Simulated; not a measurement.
**Stack of 1T-IrSe2 under WSi2P4, shifted by a third of the diagonal in a perpendicular field**

What dipole does a perpendicular field induce in the stack of 1T-IrSe2 under WSi2P4, shifted by a third of the diagonal? A positive field points along +c.

Calculated with an electronic-structure code; plane-wave DFT, PBE-D3(BJ), built-in PAW.

## Step 1: Starting point

The cell holds 10 atoms: 2 Se, 1 Ir, 4 P, 2 Si and 1 W. Its edges and angles: a = 3.520 Å, b = 3.520 Å, c = 59.968 Å, α = 90.0°, β = 90.0°, γ = 120.0°. Regions: layer 1: 1T-IrSe2, 3 atoms (2 Se and 1 Ir); layer 2: WSi2P4, 7 atoms (4 P, 2 Si and 1 W). Vacuum lies along c.

## Step 2: Relaxing the slab

The starting cell is a guess, so the in-plane lattice and the atoms are relaxed first, with the slab cut off from its images along the normal.

input.yaml

```yaml
crystal:
  lattice:
    - [3.5201035, 0.0, 0.0]
    - [-1.76005175, 3.048499055, 0.0]
    - [0.0, 0.0, 59.9682531193]
  atoms:
    - { symbol: Se, position: [0.6666666667, 0.3333333333, 0.3793673955] }
    - { symbol: Ir, position: [0.0, 0.0, 0.4027731334], spin: 1.0 }
    - { symbol: Se, position: [0.3333333333, 0.6666666667, 0.4261788713] }
    - { symbol: P, position: [0.3333333333, 0.6666666667, 0.4787066645] }
    - { symbol: Si, position: [0.6666666667, 0.3333333333, 0.4894529796] }
    - { symbol: P, position: [0.6666666667, 0.3333333333, 0.5246382633] }
    - { symbol: W, position: [0.3333333333, 0.6666666667, 0.5496696345] }
    - { symbol: P, position: [0.6666666667, 0.3333333333, 0.5747010058] }
    - { symbol: Si, position: [0.6666666667, 0.3333333333, 0.6098862895] }
    - { symbol: P, position: [0.3333333333, 0.6666666667, 0.6206326045] }
  periodic: [true, true, false]
magnetization:
  spin_polarized: true
kpoints:
  mp_grid: { grid: [12, 12, 1] }
hamiltonian:
  xc: pbe
  dispersion: d3bj
scf:
  occupations: { method: fermi_dirac, width: 0.05 }
  convergence: { dr2_threshold: 1.0e-09 }
relax:
  f_tol: 0.004
  max_steps: 90
  cell: {}
output:
  write_potential: true
  write_density: true
  volumetric_format: npy
```

Started as:

```sh
$ dft run input.yaml --threads 4 --pin off --max-ram 12288MiB --backend cpu --events-out ev --progress --plain --runs-dir out
```

Numbers of over 12 decimals in the logs are rounded to 6 here.

What it wrote:

```text
Warning: relax.cell: scf.convergence.dr2_threshold = 1e-9 eV is looser than the 1.670298422e-10 eV advised for a relaxation that steers and ends on the stress (1e-10 eV for each atom of the cell: 10, times the square of relax.cell.stress_2d_tol = 0.05 N/m over 24.5 Å (the atoms' height at the walk's start and 5 Å past either face), 2.043e-2 GPa, over a crystal's default 0.05). What an SCF threshold leaves in a stress goes as its square root, and in the free energy as the threshold itself, and one threshold admits the most on a small cell: [figures from the program's tests cut] Set scf.convergence.dr2_threshold to 1.670298422e-10 eV or tighter. [rest of the remark cut]
Engine: dft, x86_64-unknown-linux-gnu
Pseudopotentials: kind: paw
Pseudopotential: Se, paw, valence charge 16, recommended cutoff 420 eV (normal), Se.paw
Pseudopotential: Ir, paw, valence charge 17, recommended cutoff 420 eV (normal), Ir.paw
Pseudopotential: P, paw, valence charge 5, recommended cutoff 420 eV (normal), P.paw
Pseudopotential: Si, paw, valence charge 4, recommended cutoff 420 eV (normal), Si.paw
Pseudopotential: W, paw, valence charge 14, recommended cutoff 420 eV (normal), W.paw
Functional definition: PBE
  parameter kappa = 0.804
  parameter beta = 0.066725
  exchange = pbe_x(kappa = kappa, mu = beta*pi^2/3)
  correlation = pbe_c(beta = beta)
Crystal: 10 atoms, lattice volume = 643.521 Å³
Basis set: ecut = 420 eV, 12483 PW (Γ), exchange–correlation on 48×48×810 points (8 copies of the dense FFT grid, shifted against one another)
Bands: 56, of which v1, the nominal top of the filled ones, is band 46 counted from 1 (45 counted from 0)
Symmetry: 6 space group operations
Space group: P3m1 (ITA 156), of the structure as read, at distance tolerance 8.6e-5 Å
Magnetic group: BNS 156.49 (UNI 1279), of the structure as read, at distance tolerance 8.6e-5 Å
k-points: 19 of 144 (time reversal used)
Non-local potential: Se, projectors of the file, l = 0: 2, l = 1: 2, l = 2: 3, l = 3: 1
Non-local potential: Ir, projectors of the file, l = 0: 3, l = 1: 2, l = 2: 2, l = 3: 1
Non-local potential: P, projectors of the file, l = 0: 2, l = 1: 2, l = 2: 2
Non-local potential: Si, projectors of the file, l = 0: 2, l = 1: 2, l = 2: 2
Non-local potential: W, projectors of the file, l = 0: 3, l = 1: 2, l = 2: 2, l = 3: 1
PAW form: soft (Blöchl's): semilocal exchange-correlation on the pseudo side does not see the compensation charge
PAW one-centre angular grid: Se, 590 points (default); XC on 64 Gauss nodes
PAW one-centre angular grid: Ir, 590 points (default); XC on 64 Gauss nodes
PAW one-centre angular grid: P, 110 points (default); XC on 64 Gauss nodes
PAW one-centre angular grid: Si, 110 points (default); XC on 64 Gauss nodes
PAW one-centre angular grid: W, 590 points (default); XC on 64 Gauss nodes
Initial density: superposition of atomic densities (neutral atoms: chi_scale 0, normalization atom)
Starting moments: Σ|m| = 1 μB on 1 of 10 sites
Initial wavefunctions: pseudopotential atomic-orbital guess
Functional: x = pbe(κ = 0.804, μ = 0.219515), c = pbe(β = 0.066725)
SCF iter   1: F=—  HF=-37557.420081 eV  |F-HF|=—  |Δ(HF+E_count)|=         —  Δρ=1.41e-2 (↑1.41e-2 ↓1.30e-2)  dr2=7.14e0  dr2_m=3.25e-2  M=1.036 μB ∫|m|=1.049 μB  β_m=0.30  ethr=3.10e-3  ⟨swp⟩=16.3  Hψ=15324  notcnv=0  defer=11
Mixer restart at iter 1: flushing history
preconditioner: auto → LDOS  [metal: Δε(μ)=0.061 eV  Ē_g=8.152 eV  σ=0.050 eV  W_gap=0.30  n_scr=36 (ndim 8)  ℏωp=10.9 eV  f_vac=0.692  D(μ)=3.73/eV (n_scr^D=18)]
spin=Collinear: LDOS preconditioning applied to the charge; magnetization (m = ρ↑ − ρ↓) channel mixes plain (no charge-response kernel on spin).
SCF iter   2: F=—  HF=-37556.744553 eV  |F-HF|=—  |Δ(HF+E_count)|=   6.76e-1  Δρ=9.43e-3 (↑9.43e-3 ↓8.54e-3)  dr2=2.35e0  dr2_m=2.22e-2  M=1.000 μB ∫|m|=1.015 μB  β_m=0.48  ethr=3.10e-3  ⟨swp⟩=3.5  Hψ=3605  notcnv=0  defer=80
SCF iter   3: F=—  HF=-37556.782796 eV  |F-HF|=—  |Δ(HF+E_count)|=   3.82e-2  Δρ=4.82e-3 (↑4.74e-3 ↓4.82e-3)  dr2=3.96e0  dr2_m=1.63e-2  M=0.790 μB ∫|m|=0.808 μB  β_m=0.41  ethr=2.59e-3  ⟨swp⟩=3.6  Hψ=3743  notcnv=0  defer=82
SCF iter   4: F=—  HF=-37556.650945 eV  |F-HF|=—  |Δ(HF+E_count)|=   1.32e-1  Δρ=2.44e-3 (↑2.44e-3 ↓2.26e-3)  dr2=4.77e-1  dr2_m=1.06e-2  M=0.826 μB ∫|m|=0.844 μB  β_m=0.58  ethr=2.59e-3  ⟨swp⟩=2.5  Hψ=3405  notcnv=0  defer=98
SCF iter   5: F=—  HF=-37556.689896 eV  |F-HF|=—  |Δ(HF+E_count)|=   3.90e-2  Δρ=1.09e-3 (↑1.01e-3 ↓1.09e-3)  dr2=1.87e-1  dr2_m=4.72e-3  M=0.732 μB ∫|m|=0.750 μB  β_m=0.61  ethr=5.24e-4  ⟨swp⟩=2.8  Hψ=3324  notcnv=0  defer=107
SCF iter   6: F=—  HF=-37556.715648 eV  |F-HF|=—  |Δ(HF+E_count)|=         —  Δρ=1.71e-3 (↑1.52e-3 ↓1.71e-3)  dr2=1.38e-2  dr2_m=1.51e-2  M=0.418 μB ∫|m|=0.438 μB  β_m=0.61  ethr=2.05e-4  ⟨swp⟩=2.2  Hψ=2571  notcnv=0  defer=108
SCF iter   7: F=—  HF=-37556.717742 eV  |F-HF|=—  |Δ(HF+E_count)|=   2.09e-3  Δρ=9.57e-4 (↑9.57e-4 ↓9.25e-4)  dr2=3.34e-3  dr2_m=5.00e-3  M=0.316 μB ∫|m|=0.330 μB  β_m=0.81  ethr=1.51e-5  ⟨swp⟩=2.5  Hψ=3983  notcnv=0  defer=105
SCF iter   8: F=—  HF=-37556.718523 eV  |F-HF|=—  |Δ(HF+E_count)|=   7.82e-4  Δρ=3.98e-4 (↑3.98e-4 ↓3.32e-4)  dr2=1.79e-2  dr2_m=6.53e-4  M=0.155 μB ∫|m|=0.163 μB  β_m=0.78  ethr=3.67e-6  ⟨swp⟩=2.8  Hψ=4444  notcnv=0  defer=105
SCF iter   9: F=—  HF=-37556.718388 eV  |F-HF|=—  |Δ(HF+E_count)|=   1.35e-4  Δρ=2.79e-4 (↑2.79e-4 ↓2.48e-4)  dr2=4.16e-3  dr2_m=3.26e-4  M=0.112 μB ∫|m|=0.118 μB  β_m=0.73  ethr=3.67e-6  ⟨swp⟩=2.9  Hψ=3439  notcnv=0  defer=100
SCF iter  10: F=—  HF=-37556.718351 eV  |F-HF|=—  |Δ(HF+E_count)|=   3.78e-5  Δρ=1.32e-4 (↑1.32e-4 ↓1.26e-4)  dr2=6.41e-4  dr2_m=7.65e-5  M=0.061 μB ∫|m|=0.065 μB  β_m=0.69  ethr=3.67e-6  ⟨swp⟩=2.6  Hψ=3165  notcnv=0  defer=100
SCF iter  11: F=—  HF=-37556.718385 eV  |F-HF|=—  |Δ(HF+E_count)|=   3.43e-5  Δρ=6.55e-5 (↑6.55e-5 ↓6.42e-5)  dr2=1.34e-4  dr2_m=2.04e-5  M=0.031 μB ∫|m|=0.032 μB  β_m=0.68  ethr=7.04e-7  ⟨swp⟩=3.1  Hψ=4304  notcnv=0  defer=100
SCF iter  12: F=—  HF=-37556.718386 eV  |F-HF|=—  |Δ(HF+E_count)|=   1.38e-6  Δρ=2.95e-5 (↑2.90e-5 ↓2.95e-5)  dr2=4.83e-5  dr2_m=3.57e-6  M=0.013 μB ∫|m|=0.014 μB  β_m=0.64  ethr=1.47e-7  ⟨swp⟩=3.0  Hψ=4044  notcnv=0  defer=100
SCF iter  13: F=—  HF=-37556.718441 eV  |F-HF|=—  |Δ(HF+E_count)|=   5.50e-5  Δρ=1.84e-5 (↑1.56e-5 ↓1.84e-5)  dr2=1.49e-5  dr2_m=9.49e-7  M=0.006 μB ∫|m|=0.006 μB  β_m=0.55  ethr=5.31e-8  ⟨swp⟩=2.6  Hψ=3644  notcnv=0  defer=100
[...]
Initial wavefunctions: pseudopotential atomic-orbital guess (no wavefunctions were taken with the density)
iter 1 solved again at ethr=3.31e-7 eV; its pass at ethr=3.10e-3 eV (dr2=3.02e-4 eV) is discarded
SCF iter   1: F=—  HF=-37558.464307 eV  |F-HF|=—  |Δ(HF+E_count)|=         —  Δρ=1.15e-5 (↑1.15e-5 ↓1.15e-5)  dr2=1.00e-6  dr2_m=5.74e-12  M=-0.000 μB ∫|m|=0.000 μB  β_m=0.65  ethr=3.31e-7  ⟨swp⟩=6.0  Hψ=24266  notcnv=0
spin=Collinear: LDOS preconditioning applied to the charge; magnetization (m = ρ↑ − ρ↓) channel mixes plain (no charge-response kernel on spin).
SCF iter   2: F=—  HF=-37558.464562 eV  |F-HF|=—  |Δ(HF+E_count)|=   2.55e-4  Δρ=4.07e-6 (↑4.07e-6 ↓4.06e-6)  dr2=1.95e-7  dr2_m=2.36e-12  M=-0.000 μB ∫|m|=0.000 μB  β_m=0.53  ethr=1.10e-9  ⟨swp⟩=4.2  Hψ=5945  notcnv=0
SCF iter   3: F=—  HF=-37558.464563 eV  |F-HF|=—  |Δ(HF+E_count)|=   1.67e-7  Δρ=1.37e-6 (↑1.37e-6 ↓1.36e-6)  dr2=1.70e-7  dr2_m=1.50e-12  M=-0.000 μB ∫|m|=0.000 μB  β_m=0.46  ethr=2.14e-10  ⟨swp⟩=3.2  Hψ=4140  notcnv=0
SCF iter   4: F=—  HF=-37558.464563 eV  |F-HF|=—  |Δ(HF+E_count)|=   5.21e-8  Δρ=1.03e-6 (↑1.03e-6 ↓1.03e-6)  dr2=2.64e-7  dr2_m=1.20e-12  M=-0.000 μB ∫|m|=0.000 μB  β_m=0.33  ethr=1.86e-10  ⟨swp⟩=2.7  Hψ=2973  notcnv=0
SCF iter   5: F=—  HF=-37558.464563 eV  |F-HF|=—  |Δ(HF+E_count)|=   2.61e-8  Δρ=5.43e-7 (↑5.43e-7 ↓5.38e-7)  dr2=1.49e-8  dr2_m=9.78e-13  M=-0.000 μB ∫|m|=0.000 μB  β_m=0.28  ethr=1.86e-10  ⟨swp⟩=2.6  Hψ=2863  notcnv=0
SCF iter   6: F=—  HF=-37558.464563 eV  |F-HF|=—  |Δ(HF+E_count)|=   2.56e-8  Δρ=3.20e-7 (↑3.20e-7 ↓3.16e-7)  dr2=1.07e-9  dr2_m=9.19e-13  M=-0.000 μB ∫|m|=0.000 μB  β_m=0.37  ethr=1.64e-11  ⟨swp⟩=2.9  Hψ=3632  notcnv=0
SCF iter   7: F=—  HF=-37558.464563 eV  |F-HF|=—  |Δ(HF+E_count)|=   3.31e-8  Δρ=1.63e-7 (↑1.63e-7 ↓1.62e-7)  dr2=6.66e-10  dr2_m=8.09e-13  M=-0.000 μB ∫|m|=0.000 μB  β_m=0.36  ethr=1.17e-12  ⟨swp⟩=3.1  Hψ=4128  notcnv=0
SCF iter   8: F=-37558.464563 eV  HF=-37558.464563 eV  |F-HF|=3.38e-9  |Δ(HF+E_count)|=   1.16e-8  Δρ=7.64e-8 (↑7.64e-8 ↓7.41e-8)  dr2=1.63e-10  dr2_m=2.80e-13  M=-0.000 μB ∫|m|=0.000 μB  ethr=1.00e-12  ⟨swp⟩=12.1  Hψ=16257  notcnv=0
the starting moments were not kept: the SCF closed with an absolute magnetisation of 9.1e-6 μB, where they sum to 1 μB in size (1 site). That is at most 0.1 of that sum. Measured as dr2_m measures the in/out step, that magnetisation stands 1.0e-11 eV from none, at or under the dr2_threshold of 1.0e-9 eV: it is no larger than a step whose dr2_m would equal this threshold.
SCF 12 converged in 8 iterations: F = -37558.464563 eV  dr2 = 1.63e-10
relax step  12: F+E_penalty+E_count = -37558.46456270 eV  Δ(F+E_penalty+E_count) = +8.627e-4 eV  max|allowed force component| = 3.867e-4 eV/Å  Δτ_max = 0.0000 Å  P = -0.005 N/m  Ω = 625.075 Å³  fix = [c, alpha, beta]  reactions: c -0.000 N/m  stress off target by 4.80e-3 N/m on what of the cell is left free  SCF on the basis re-selected at this cell (its energy is not comparable with the rows above)  (8 SCF iters)
basis re-selected at this cell: Δ(F+E_penalty+E_count) = +8.627e-4 eV, ΔP = -0.007 N/m vs the last step (what re-selecting the basis moved, of the pressure what is left beyond the Pulay correction that the steps carried, after the strain that the cell walked since its last selection, with what the two solves' SCF thresholds leave and, on support functions, any second-order correction that the steps lacked; it is no m [...]
WARN: The output density's exchange-correlation potential varies sharply where the density is thin. Do not read a vacuum level from v_tot or v_xc, or from such a field of the output density. On a cell that repeats whose density bears no net charge and no dipole along the vacuum's axis use v_es (v_loc + v_h of the components); under efield.dipole_correction with no amplitude use v_es + v_field, which holds any externa [...]
SCF converged after 8 iterations
Magnetization: -0.0000 μB (45.5000 up, 45.5000 down)
Absolute magnetization: 0.0000 μB (∫|ρ↑−ρ↓|, with the PAW one-centre terms)
Spin contamination: 0.0000 ħ² per cell (⟨S²⟩ above its minimum at these occupations)
Per-site moments (μB) at R_I (Å): [(-1.6487688471815835e-6, 1.030868), (-3.4595311812067425e-6, 1.013527), (-1.2876475196798342e-6, 1.013527), (-3.993193639692282e-8, 0.927044), (-9.413388817949748e-9, 0.924928), (-1.9063828132998198e-8, 0.924928), (-1.7066211450681773e-8, 1.011582), (-1.7915942619157918e-9, 0.924871), (-1.3941692031479906e-9, 0.924871), (1.5780549447083423e-9, 0.927341)]
Free energy (F): -37558.464563 eV
Harris-Foulkes:  -37558.464563 eV  (|F-HF|=3.38e-9)
Internal energy: -37558.420330 eV  (E = F + TS)
E sigma→0 (E₀):  -37558.442446 eV
Entropy (-TS):   -0.044232 eV (-4.423 meV/atom)
Fermi energy:    -5.026439 eV
--- Per-component energies (eV) ---
  E_band       = -2574.806389
  E_kinetic    = 1679.935271
  E_local      = -657425.017284  (includes V_loc(G=0)·N_el)
  E_nonlocal   = -927.505114
  E_hartree    = 327565.150124
  E_xc         = -1101.621771
  E_vxc        = -1074.309366  (∫ρ·V_xc dr)
  E_paw        = -24913.967112  (= ΣΔE_a)
  E_vpaw       = 41.794029  (= ΣTr[D̂ρ^β])
  E_aug_tail   = -0.001139  (compensation charges beyond the density's cutoff)
  E_ewald      = 317568.259512
  E_disp       = -3.652816  (pairwise vdW)
  E_smearing   = -0.044232  (= −TS)
  E_closure    = -0.000000  (closes the sum)
  Σ components = -37558.464563   (vs F -37558.464563, Δ=0.00e0)
--- Forces (eV/Å), atoms counted from 1 ---
  atom   1  Se     0.00000000     0.00000000    -0.00022124
  atom   2  Ir     0.00000000     0.00000000    -0.00006472
  atom   3  Se    -0.00000000     0.00000000    -0.00003725
  atom   4  P      0.00000000     0.00000000    -0.00020052
  atom   5  Si     0.00000000    -0.00000000     0.00038690
  atom   6  P      0.00000000     0.00000000    -0.00005155
  atom   7  W      0.00000000     0.00000000     0.00010464
  atom   8  P      0.00000000     0.00000000     0.00021423
  atom   9  Si     0.00000000    -0.00000000     0.00000868
  atom  10  P      0.00000000     0.00000000    -0.00013770
  max |Σ_I F_I| component: 1.46e-6 eV/Å
--- 2D stress c σ (N/m, compression-positive) ---
       -0.004799       0.000000      -0.000000
        0.000000      -0.004799      -0.000000
       -0.000000      -0.000000      -0.000000
  P = ½ c Tr σ = -0.0048 N/m
--- Band table (eV; the first three rows and the last of 38) ---
  k-point 0 ↑: bands = [... 42 lower, -6.1273, -5.5134, -5.0266, -5.0266, -2.8188, -2.8188, -2.5578, -2.5578, ... 6 higher]
  k-point 1 ↑: bands = [... 42 lower, -6.1595, -5.5729, -4.9923, -4.9331, -3.0061, -2.8258, -2.6046, -2.4813, ... 6 higher]
  k-point 2 ↑: bands = [... 42 lower, -6.1526, -5.7833, -4.9721, -4.8149, -3.3427, -3.3097, -3.0285, -2.5724, ... 6 higher]
  k-point 18 ↓: bands = [... 42 lower, -6.4082, -5.4618, -5.3362, -5.2520, -4.6407, -3.8162, -3.7620, -3.0015, ... 6 higher]
  the weakly bound empty levels are not read free of the cell's end (no_gap_told)
--- Relaxed structure (11 steps of the walk, 10 accepted, 1 SCFs on fresh bases) ---
  F+E_penalty+E_count = -37558.46456270 eV   max|allowed force component| = 3.867e-4 eV/Å   (the final SCF, on the basis selected at the relaxed cell)
  cell:  # Å, volume = 625.0753 Å³
    - [3.469286, -3.761218608930585e-18, 0]
    - [-1.734643, 3.004490, 0]
    - [0, 0, 59.9682531193]
  atoms:
    - { symbol: Se, position: [0.666667, 0.333333, 0.367949] }
    - { symbol: Ir, position: [-3.1731434689946073e-17, -2.2204460492583916e-17, 0.392870] }
    - { symbol: Se, position: [0.333333, 0.666667, 0.416599] }
    - { symbol: P, position: [0.333333, 0.666667, 0.476099] }
    - { symbol: Si, position: [0.666667, 0.333333, 0.493094] }
    - { symbol: P, position: [0.666667, 0.333333, 0.530485] }
    - { symbol: W, position: [0.333333, 0.666667, 0.554078] }
    - { symbol: P, position: [0.666667, 0.333333, 0.577678] }
    - { symbol: Si, position: [0.666667, 0.333333, 0.615067] }
    - { symbol: P, position: [0.333333, 0.666667, 0.632089] }
```

It took 8 min on 4 threads of Intel Xeon Platinum 8488C (Sapphire Rapids), shared host; peak memory 2.1 GiB.

Step by step:

```
step  energy less that of the first step (eV)  largest force component (eV/Å)  volume (Å³)
   1                                   0.0000                          3.7160       643.52
   2                                  -1.3656                          1.1044       639.14
   3                                  -1.5968                          0.3255       636.10
   4                                  -1.6903                          0.1336       636.15
   5                                  -1.7355                          0.1264       627.47
   6                                  -1.7450                          0.0898       624.26
   7                                  -1.7442                          0.1993       625.44
   8                                  -1.7467                          0.0093       625.15
   9                                  -1.7470                          0.0058       624.93
  10                                  -1.7470                          0.0170       625.07
  11                                  -1.7470                          0.0003       625.08
 12*                                  -1.7461                          0.0004       625.08
```

Relaxation steps marked * repeat the geometry before them on a plane-wave basis chosen anew for their cell, so energy and pressure can jump there. Relaxation step 7 was tried and not accepted.

The run keeps the 6 symmetry operations that it works with, so distortions that break them were not tested.

```
cell as run  before  after  change
      a (Å)   3.520  3.469  -1.4 %
      b (Å)   3.520  3.469  -1.4 %
```

The atoms that moved most (Å, along periodic axes as changes of fractional coordinates times the final cell, across vacuum about the mean position):

```
atom     dx     dy      dz  length
 P10  0.000  0.000   0.687   0.687
 Se1  0.000  0.000  -0.685   0.685
 Ir2  0.000  0.000  -0.594   0.594
 Se3  0.000  0.000  -0.574   0.574
  P6  0.000  0.000   0.351   0.351
 Si9  0.000  0.000   0.311   0.311
  W7  0.000  0.000   0.264   0.264
 Si5  0.000  0.000   0.218   0.218
```

Numbers from this step:

```
energy at zero smearing : -37558.4424 eV
```

The lattice constant a goes from 3.520 to 3.469 Å.

(Part 1 of 3 ends here.)

[Logs are printed without paths, hosts, clocks, repeated set-up lines and the standing remarks that a program may print on its own settings, such as how far it seeks lower states.]

[Hosts, paths, dates, database ids (printed as entryN), source tags and the programs' standing remarks are cut or masked in the printed files.]

[Maps of the electrostatic potential energy from the program leave out the sawtooth potential of an applied field or a dipole correction, so their vacuum need not be flat; planar profiles and work functions include it.]
